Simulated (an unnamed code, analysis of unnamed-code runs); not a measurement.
## Migration in MgB2C2 (Pnnm): Be_i hop between interstitial places, charge +2

Wanted: path and barrier of a jump of Be in MgB2C2 (Pnnm) at charge +2. The case: Be_i hop between interstitial places, in a cell of 60 host atoms with 1 Be put in.

Calculated with the unnamed code; plane-wave PAW DFT, PBEsol; nudged elastic band between two relaxed defect structures at fixed charge in a uniform background.

### 1. Starting point

The cell holds 61 atoms: 12 Mg, 24 B, 24 C and 1 Be. Its edges and angles: a = 8.529 Å, b = 8.529 Å, c = 8.298 Å, α = 90.0°, β = 90.0°, γ = 65.6°. It derives from MgB2C2 (space group Pnnm). Nearest the centre at fractional (0.770, 0.185, 0.333): Be61 at 1.37 Å, B32 at 1.61 Å, C38 at 1.78 Å, Mg23 at 1.94 Å, B30 at 1.98 Å, C15 at 2.53 Å, C35 at 2.53 Å, C13 at 2.53 Å. The cell carries charge +2.

The cell's shortest repeat is 8.3 Å.

### 2. Relaxation of the start point, charge +2

A barrier is counted from a minimum, so both ends are relaxed first. Small random displacements break the symmetry of the ideal sites, so that the defect can distort if it gains by it. The charge of +2 is set by the electron count, and a uniform background keeps the cell neutral.

Input file qp2.start/input.yaml:

```yaml
crystal:
  lattice:
    - [4.61704896, 7.1710112, 0.0]
    - [-4.61704896, 7.1710112, 0.0]
    - [0.0, 0.0, 8.29768847]
  atoms:
    - { symbol: Mg, position: [0.0, 0.5, 0.16666667] }
    - { symbol: Mg, position: [0.5, 0.0, 0.16666667] }
    - { symbol: Mg, position: [0.0, 0.0, 0.0] }
    - { symbol: Mg, position: [0.5, 0.5, 0.0] }
    - { symbol: B, position: [0.30686491, 0.42274145, 0.16666667] }
    - { symbol: B, position: [0.80686491, 0.92274145, 0.16666667] }
    - { symbol: B, position: [0.19313509, 0.07725855, 0.16666667] }
    - { symbol: B, position: [0.69313509, 0.57725855, 0.16666667] }
    - { symbol: B, position: [0.42274145, 0.80686491, 0.0] }
    - { symbol: B, position: [0.92274145, 0.30686491, 0.0] }
    - { symbol: B, position: [0.07725855, 0.69313509, 0.0] }
    - { symbol: B, position: [0.57725855, 0.19313509, 0.0] }
    - { symbol: C, position: [0.00257364, 0.21824658, 0.16666667] }
    - { symbol: C, position: [0.50257364, 0.71824658, 0.16666667] }
    - { symbol: C, position: [0.49742636, 0.28175342, 0.16666667] }
    - { symbol: C, position: [0.99742636, 0.78175342, 0.16666667] }
    - { symbol: C, position: [0.21824658, 0.50257364, 0.0] }
    - { symbol: C, position: [0.71824658, 0.00257364, 0.0] }
    - { symbol: C, position: [0.28175342, 0.99742636, 0.0] }
    - { symbol: C, position: [0.78175342, 0.49742636, 0.0] }
    - { symbol: Mg, position: [0.0, 0.5, 0.5] }
    - { symbol: Mg, position: [0.5, 0.0, 0.5] }
    - { symbol: Mg, position: [0.0, 0.0, 0.33333333] }
    - { symbol: Mg, position: [0.5, 0.5, 0.33333333] }
    - { symbol: B, position: [0.30686491, 0.42274145, 0.5] }
    - { symbol: B, position: [0.80686491, 0.92274145, 0.5] }
    - { symbol: B, position: [0.19313509, 0.07725855, 0.5] }
    - { symbol: B, position: [0.69313509, 0.57725855, 0.5] }
    - { symbol: B, position: [0.42274145, 0.80686491, 0.33333333] }
    - { symbol: B, position: [0.92274145, 0.30686491, 0.33333333] }
    - { symbol: B, position: [0.07725855, 0.69313509, 0.33333333] }
    - { symbol: B, position: [0.57725855, 0.19313509, 0.33333333] }
    - { symbol: C, position: [0.00257364, 0.21824658, 0.5] }
    - { symbol: C, position: [0.50257364, 0.71824658, 0.5] }
    - { symbol: C, position: [0.49742636, 0.28175342, 0.5] }
    - { symbol: C, position: [0.99742636, 0.78175342, 0.5] }
    - { symbol: C, position: [0.21824658, 0.50257364, 0.33333333] }
    - { symbol: C, position: [0.71824658, 0.00257364, 0.33333333] }
    - { symbol: C, position: [0.28175342, 0.99742636, 0.33333333] }
    - { symbol: C, position: [0.78175342, 0.49742636, 0.33333333] }
    - { symbol: Mg, position: [0.0, 0.5, 0.83333333] }
    - { symbol: Mg, position: [0.5, 0.0, 0.83333333] }
    - { symbol: Mg, position: [0.0, 0.0, 0.66666667] }
    - { symbol: Mg, position: [0.5, 0.5, 0.66666667] }
    - { symbol: B, position: [0.30686491, 0.42274145, 0.83333333] }
    - { symbol: B, position: [0.80686491, 0.92274145, 0.83333333] }
    - { symbol: B, position: [0.19313509, 0.07725855, 0.83333333] }
    - { symbol: B, position: [0.69313509, 0.57725855, 0.83333333] }
    - { symbol: B, position: [0.42274145, 0.80686491, 0.66666667] }
    - { symbol: B, position: [0.92274145, 0.30686491, 0.66666667] }
    - { symbol: B, position: [0.07725855, 0.69313509, 0.66666667] }
    - { symbol: B, position: [0.57725855, 0.19313509, 0.66666667] }
    - { symbol: C, position: [0.00257364, 0.21824658, 0.83333333] }
    - { symbol: C, position: [0.50257364, 0.71824658, 0.83333333] }
    - { symbol: C, position: [0.49742636, 0.28175342, 0.83333333] }
    - { symbol: C, position: [0.99742636, 0.78175342, 0.83333333] }
    - { symbol: C, position: [0.21824658, 0.50257364, 0.66666667] }
    - { symbol: C, position: [0.71824658, 0.00257364, 0.66666667] }
    - { symbol: C, position: [0.28175342, 0.99742636, 0.66666667] }
    - { symbol: C, position: [0.78175342, 0.49742636, 0.66666667] }
    - { symbol: Be, position: [0.769781, 0.184633, 0.167734] }
total_charge: 2
basis:
  ecutwfc: 420
  xc_grid: 2
hamiltonian:
  xc: pbesol
kpoints:
  mp_grid: { grid: [1, 1, 1], shift: [0.25, 0.25, 0.25] }
scf:
  occupations: { method: fixed }
  max_iter: 120
output:
  forces: true
relax:
  f_tol: 0.02
  max_steps: 70
  random_displacement: { amplitude: 0.03, seed: 7669 }
```

Run with:

```sh
> dft run input.yaml --threads 4 --pin off --max-ram 7536MiB --backend cpu --events-out ev --progress --plain --runs-dir out
```

Numbers of over 12 decimals in the logs are rounded to 6 here.

What it wrote:

```text
[... repeated set-up lines and file paths are left out, and long positions are rounded to six places ...]
The last accepted step is kept in <dir> (removed where the run ends without a failure and the disk answers)
Engine: dft, aarch64-unknown-linux-gnu
Pseudopotentials: kind: paw
Pseudopotential: Mg, paw, valence charge 10, recommended cutoff 420 eV (normal), Mg.paw
Pseudopotential: B, paw, valence charge 3, recommended cutoff 420 eV (normal), B.paw
Pseudopotential: C, paw, valence charge 4, recommended cutoff 420 eV (normal), C.paw
Pseudopotential: Be, paw, valence charge 2, recommended cutoff 420 eV (normal), Be.paw
Functional definition: PBEsol
  exchange = pbesol_x
  correlation = pbesol_c
Crystal: 61 atoms, lattice volume = 549.455 Å³
Basis set: ecut = 420 eV, 10723 PW (Γ), exchange–correlation on 120×120×120 points (8 copies of the dense FFT grid, shifted against one another)
Bands: 205, of which v1, the nominal top of the filled ones, is band 144 counted from 1 (143 counted from 0)
Symmetry: 1 space group operations
k-points: 1
Non-local potential: Mg, projectors of the file, l = 0: 3, l = 1: 2, l = 2: 1
Non-local potential: B, projectors of the file, l = 0: 2, l = 1: 2, l = 2: 1
Non-local potential: C, projectors of the file, l = 0: 2, l = 1: 2, l = 2: 1
Non-local potential: Be, projectors of the file, l = 0: 2, l = 1: 2, l = 2: 1
PAW form: soft (Blöchl's): semilocal exchange-correlation on the pseudo side does not see the compensation charge
PAW frozen core: Mg, regenerated for the run's functional, and the local potential with it (the file was generated under x = pbe(κ = 0.804, μ = 0.219515), c = pbe(β = 0.066725))
PAW frozen core: B, regenerated for the run's functional, and the local potential with it (the file was generated under x = pbe(κ = 0.804, μ = 0.219515), c = pbe(β = 0.066725))
PAW frozen core: C, regenerated for the run's functional, and the local potential with it (the file was generated under x = pbe(κ = 0.804, μ = 0.219515), c = pbe(β = 0.066725))
PAW frozen core: Be, regenerated for the run's functional, and the local potential with it (the file was generated under x = pbe(κ = 0.804, μ = 0.219515), c = pbe(β = 0.066725))
PAW one-centre angular grid: Mg, 110 points (default); XC on 64 Gauss nodes
PAW one-centre angular grid: B, 110 points (default); XC on 64 Gauss nodes
PAW one-centre angular grid: C, 110 points (default); XC on 64 Gauss nodes
PAW one-centre angular grid: Be, 110 points (default); XC on 64 Gauss nodes
Initial density: superposition of atomic densities (neutral atoms scaled as one to the charged cell's electrons: chi_scale 0, normalization atom), corrected by the library's trained network
Initial wavefunctions: pseudopotential atomic-orbital guess
Functional: x = pbesol(κ = 0.804, μ = 0.123457), c = pbesol(β = 0.046)
SCF iter   1: F=—  HF=-32643.561826 eV  |F-HF|=—  |Δ(HF+E_count)|=         —  Δρ=1.44e-2  dr2=1.37e0  ethr=1.77e-3  ⟨swp⟩=5.0  Hψ=681  notcnv=0  defer=56
preconditioner: auto → Resta (q_TF=auto, 2.450 Å⁻¹)  ε∞=4.2  [insulator: Δε(μ)=1.231 eV  Ē_g=12.301 eV  n_scr=148 (ndim 8)  ℏωp=22.0 eV  f_vac=0.005  ε∞_Penn≈4.2]
SCF iter   2: F=—  HF=-32643.171022 eV  |F-HF|=—  |Δ(HF+E_count)|=   3.91e-1  Δρ=7.18e-3  dr2=3.37e-1  ethr=4.77e-4  ⟨swp⟩=3.0  Hψ=347  notcnv=0  defer=59
SCF iter   3: F=—  HF=-32643.035916 eV  |F-HF|=—  |Δ(HF+E_count)|=   1.35e-1  Δρ=1.64e-3  dr2=2.56e-2  ethr=1.17e-4  ⟨swp⟩=3.0  Hψ=296  notcnv=0  defer=38
automatic band count: iteration 3 solves 184 bands in place of 205: the levels show a gap, and the empty bands left out lie too high to hold charge; the band table lists the bands solved (type scf.n_extra_bands for more)
SCF iter   4: F=—  HF=-32643.027678 eV  |F-HF|=—  |Δ(HF+E_count)|=   8.24e-3  Δρ=4.13e-4  dr2=1.13e-3  ethr=8.90e-6  ⟨swp⟩=3.0  Hψ=296  notcnv=0  defer=38
SCF iter   5: F=—  HF=-32643.027620 eV  |F-HF|=—  |Δ(HF+E_count)|=   5.84e-5  Δρ=1.47e-4  dr2=1.10e-4  ethr=3.93e-7  ⟨swp⟩=3.0  Hψ=316  notcnv=0  defer=38
SCF iter   6: F=-32643.027631 eV  HF=-32643.027631 eV  |F-HF|=1.92e-7  |Δ(HF+E_count)|=   1.10e-5  Δρ=3.46e-5  dr2=9.55e-6  ethr=3.47e-9  ⟨swp⟩=3.0  Hψ=682  notcnv=0
SCF 1 converged in 6 iterations: F = -32643.027631 eV  dr2 = 9.55e-6
  greatest PAW one-centre occupation: 1.000 electrons in one spin orbital (limit 2), on the Mg atom at site 22 (counted from 0), in its partial waves of l = 0
relax step   1: F+E_penalty+E_count = -32643.02763103 eV  Δ(F+E_penalty+E_count) = +0.000e0 eV  max|allowed force component| = 2.585e0 eV/Å  Δτ_max = 0.0000 Å  (6 SCF iters, dr2 threshold 1.00e-5 eV, accepted)
[... the SCF cycles and remarks between the steps are left out from here to the last step ...]
relax step   2: F+E_penalty+E_count = -32644.57075736 eV  Δ(F+E_penalty+E_count) = -1.543e0 eV  max|allowed force component| = 1.266e0 eV/Å  Δτ_max = 0.1701 Å  (5 SCF iters, dr2 threshold 1.00e-4 eV, accepted)
relax step   3: F+E_penalty+E_count = -32644.94280127 eV  Δ(F+E_penalty+E_count) = -3.720e-1 eV  max|allowed force component| = 4.818e-1 eV/Å  Δτ_max = 0.2000 Å  (5 SCF iters, dr2 threshold 1.00e-4 eV, accepted)
relax step   4: F+E_penalty+E_count = -32644.96726185 eV  Δ(F+E_penalty+E_count) = -2.446e-2 eV  max|allowed force component| = 9.604e-1 eV/Å  Δτ_max = 0.1687 Å  (5 SCF iters, dr2 threshold 3.36e-5 eV, accepted)
relax step   5: F+E_penalty+E_count = -32645.05480849 eV  Δ(F+E_penalty+E_count) = -8.755e-2 eV  max|allowed force component| = 1.140e-1 eV/Å  Δτ_max = 0.0997 Å  (4 SCF iters, dr2 threshold 1.00e-4 eV, accepted)
relax step   6: F+E_penalty+E_count = -32645.06026070 eV  Δ(F+E_penalty+E_count) = -5.452e-3 eV  max|allowed force component| = 5.197e-2 eV/Å  Δτ_max = 0.0343 Å  (5 SCF iters, dr2 threshold 8.12e-7 eV, accepted)
relax step   7: F+E_penalty+E_count = -32645.06135162 eV  Δ(F+E_penalty+E_count) = -1.091e-3 eV  max|allowed force component| = 4.212e-2 eV/Å  Δτ_max = 0.0151 Å  (6 SCF iters, accepted)
relax step   8: F+E_penalty+E_count = -32645.06149707 eV  Δ(F+E_penalty+E_count) = -1.455e-4 eV  max|allowed force component| = 3.429e-2 eV/Å  Δτ_max = 0.0176 Å  (5 SCF iters, accepted)
relax step   9: F+E_penalty+E_count = -32645.06088277 eV  Δ(F+E_penalty+E_count) = +6.143e-4 eV  max|allowed force component| = 5.362e-2 eV/Å  Δτ_max = 0.0126 Å  (4 SCF iters, dr2 threshold 7.72e-7 eV, rejected (line search))
SCF iter   1: F=—  HF=-32645.061999 eV  |F-HF|=—  |Δ(HF+E_count)|=         —  Δρ=4.64e-4  dr2=1.01e-3  ethr=3.17e-6  ⟨swp⟩=3.0  Hψ=300  notcnv=0  defer=38
automatic band count: iteration 1 solves 184 bands in place of 205: the levels show a gap, and the empty bands left out lie too high to hold charge; the band table lists the bands solved (type scf.n_extra_bands for more)
SCF iter   2: F=—  HF=-32645.061720 eV  |F-HF|=—  |Δ(HF+E_count)|=   2.79e-4  Δρ=2.36e-4  dr2=2.50e-4  ethr=3.51e-7  ⟨swp⟩=2.0  Hψ=199  notcnv=0  defer=36
SCF iter   3: F=—  HF=-32645.061625 eV  |F-HF|=—  |Δ(HF+E_count)|=   9.41e-5  Δρ=2.65e-5  dr2=3.30e-6  ethr=8.68e-8  ⟨swp⟩=2.0  Hψ=269  notcnv=0  defer=34
SCF iter   4: F=—  HF=-32645.061738 eV  |F-HF|=—  |Δ(HF+E_count)|=   1.12e-4  Δρ=9.16e-6  dr2=4.17e-7  ethr=1.15e-9  ⟨swp⟩=2.0  Hψ=282  notcnv=0  defer=34
SCF iter   5: F=-32645.061738 eV  HF=-32645.061738 eV  |F-HF|=7.87e-9  |Δ(HF+E_count)|=   1.50e-8  Δρ=1.81e-6  dr2=2.71e-8  ethr=3.47e-11  ⟨swp⟩=4.0  Hψ=599  notcnv=0
SCF 10 converged in 5 iterations: F = -32645.061738 eV  dr2 = 2.71e-8
relax step  10: F+E_penalty+E_count = -32645.06173784 eV  Δ(F+E_penalty+E_count) = -2.408e-4 eV  max|allowed force component| = 6.098e-3 eV/Å  Δτ_max = 0.0061 Å  (5 SCF iters, accepted)
SCF converged after 5 iterations
Free energy (F): -32645.061738 eV
Harris-Foulkes:  -32645.061738 eV  (|F-HF|=7.87e-9)
Internal energy: -32645.061738 eV  (E = F + TS)
E sigma→0 (E₀):  -32645.061738 eV
Fermi energy:    7.976530 eV
--- Per-component energies (eV) ---
  E_band       = -3601.779347
  E_kinetic    = 4264.566475
  E_local      = -22452.920194  (includes V_loc(G=0)·N_el)
  E_nonlocal   = 2076.764088
  E_hartree    = 7926.245033
  E_xc         = -2278.690406
  E_vxc        = -2809.146098  (∫ρ·V_xc dr)
  E_paw        = -7522.226881  (= ΣΔE_a)
  E_vpaw       = -533.533653  (= ΣTr[D̂ρ^β])
  E_aug_tail   = 0.000094  (compensation charges beyond the density's cutoff)
  E_ewald      = -14660.375300
  E_core_change = 1.575353  (= ΣΔE_core)
  E_smearing   = -0.000000  (= −TS)
  E_closure    = 0.000000  (closes the sum)
  E_deformation_potential = 33.704247  (in the stress; not in F)
  Σ components = -32645.061738   (vs F -32645.061738, Δ=0.00e0)
--- Forces (eV/Å), atoms counted from 1 ---
  atom   1  Mg    -0.00090338     0.00055118     0.00010230
  atom   2  Mg    -0.00062179    -0.00045043     0.00094757
  [... 3 atoms left out ...]
  atom   6  B     -0.00047315     0.00088153     0.00022456
  [... 6 atoms left out ...]
  atom  13  C      0.00031550    -0.00120103     0.00255136
  [... 1 atom left out ...]
  atom  15  C     -0.00031768    -0.00055209     0.00005790
  [... 7 atoms left out ...]
  atom  23  Mg    -0.00233692     0.00065857     0.00064214
  [... 6 atoms left out ...]
  atom  30  B     -0.00020496     0.00112533    -0.00000891
  [... 1 atom left out ...]
  atom  32  B      0.00059790    -0.00046596     0.00043026
  atom  33  C      0.00065566     0.00030853     0.00096500
  [... 1 atom left out ...]
  atom  35  C     -0.00049736    -0.00069146    -0.00091509
  [... 2 atoms left out ...]
  atom  38  C      0.00088573     0.00054421     0.00003099
  [... 22 atoms left out ...]
  atom  61  Be     0.00038067    -0.00089749    -0.00609791
  max |Σ_I F_I| component: 1.18e-5 eV/Å
--- Relaxed structure (10 steps of the walk, 9 accepted, 0 SCFs on fresh bases) ---
  F+E_penalty+E_count = -32645.06173784 eV   max|allowed force component| = 6.098e-3 eV/Å
  atoms:
    - { symbol: Mg, position: [-0.004066, 0.496182, 0.166827] }
    - { symbol: Mg, position: [0.498792, 0.004254, 0.167189] }
    [... 3 atoms left out ...]
    - { symbol: B, position: [0.816136, 0.917827, 0.166924] }
    [... 6 atoms left out ...]
    - { symbol: C, position: [-0.026412, 0.204574, 0.167357] }
    [... 1 atom left out ...]
    - { symbol: C, position: [0.511924, 0.287951, 0.166867] }
    [... 7 atoms left out ...]
    - { symbol: Mg, position: [0.028719, -0.024395, 0.338571] }
    [... 6 atoms left out ...]
    - { symbol: B, position: [0.909115, 0.304311, 0.337366] }
    [... 1 atom left out ...]
    - { symbol: B, position: [0.580040, 0.197467, 0.337937] }
    - { symbol: C, position: [-0.005302, 0.217113, 0.500787] }
    [... 1 atom left out ...]
    - { symbol: C, position: [0.501406, 0.283537, 0.501560] }
    [... 2 atoms left out ...]
    - { symbol: C, position: [0.728522, 0.009183, 0.331190] }
    [... 22 atoms left out ...]
    - { symbol: Be, position: [0.759855, 0.175784, 0.165496] }
```

The job ended after 67 s (4 threads of Arm Neoverse N1, shared host; peak memory 0.86 GiB).

Relaxation path:

| step | energy less that of the first step (eV) | largest force component (eV/Å) |
| --- | --- | --- |
| 1 | 0.0000 | 2.5845 |
| 2 | -1.5431 | 1.2664 |
| 3 | -1.9152 | 0.4818 |
| 4 | -1.9396 | 0.9604 |
| 5 | -2.0272 | 0.1140 |
| 6 | -2.0326 | 0.0520 |
| 7 | -2.0337 | 0.0421 |
| 8 | -2.0339 | 0.0343 |
| 9 | -2.0333 | 0.0536 |
| 10 | -2.0341 | 0.0061 |

Relaxation step 9 was tried and not accepted.

The atoms that moved most (Å, from the sites as typed, ahead of the random displacement, the mean shift of all atoms taken out):

| atom | dx | dy | dz | length |
| --- | --- | --- | --- | --- |
| C13 | -0.068 | -0.305 | 0.003 | 0.313 |
| Mg3 | 0.253 | 0.032 | -0.044 | 0.258 |
| Mg23 | 0.248 | 0.032 | 0.041 | 0.253 |
| C15 | 0.041 | 0.149 | -0.001 | 0.154 |
| Be61 | -0.002 | -0.134 | -0.021 | 0.136 |
| B10 | -0.046 | -0.120 | -0.028 | 0.131 |
| B30 | -0.049 | -0.116 | 0.031 | 0.129 |
| C18 | 0.018 | 0.125 | 0.021 | 0.128 |

Neighbours of Be61 at the end:

| atom | distance (Å) |
| --- | --- |
| C15 | 1.927 |
| C13 | 1.938 |
| B12 | 2.035 |
| B6 | 2.049 |
| B32 | 2.049 |
| C18 | 2.053 |
| C38 | 2.072 |
| B10 | 2.433 |
| B30 | 2.452 |

Read from the output:

* free energy: -32645.0617 eV
* r.m.s. move of the farther half of the atoms: 0.06842 Å
* largest move from the ideal geometry of this structure, a common shift of the far atoms taken out: 0.3182 Å

The relaxation gained 2.034 eV and ended with a largest force component of 0.0061 eV/Å.

[end of part 1 of 5]

[Logs are printed without paths, hosts, clocks, repeated set-up lines and the standing remarks that a program may print on its own settings, such as how far it seeks lower states.]

[Hosts, paths, dates, database ids (printed as entryN), source tags and the programs' standing remarks are cut or masked in the printed files.]
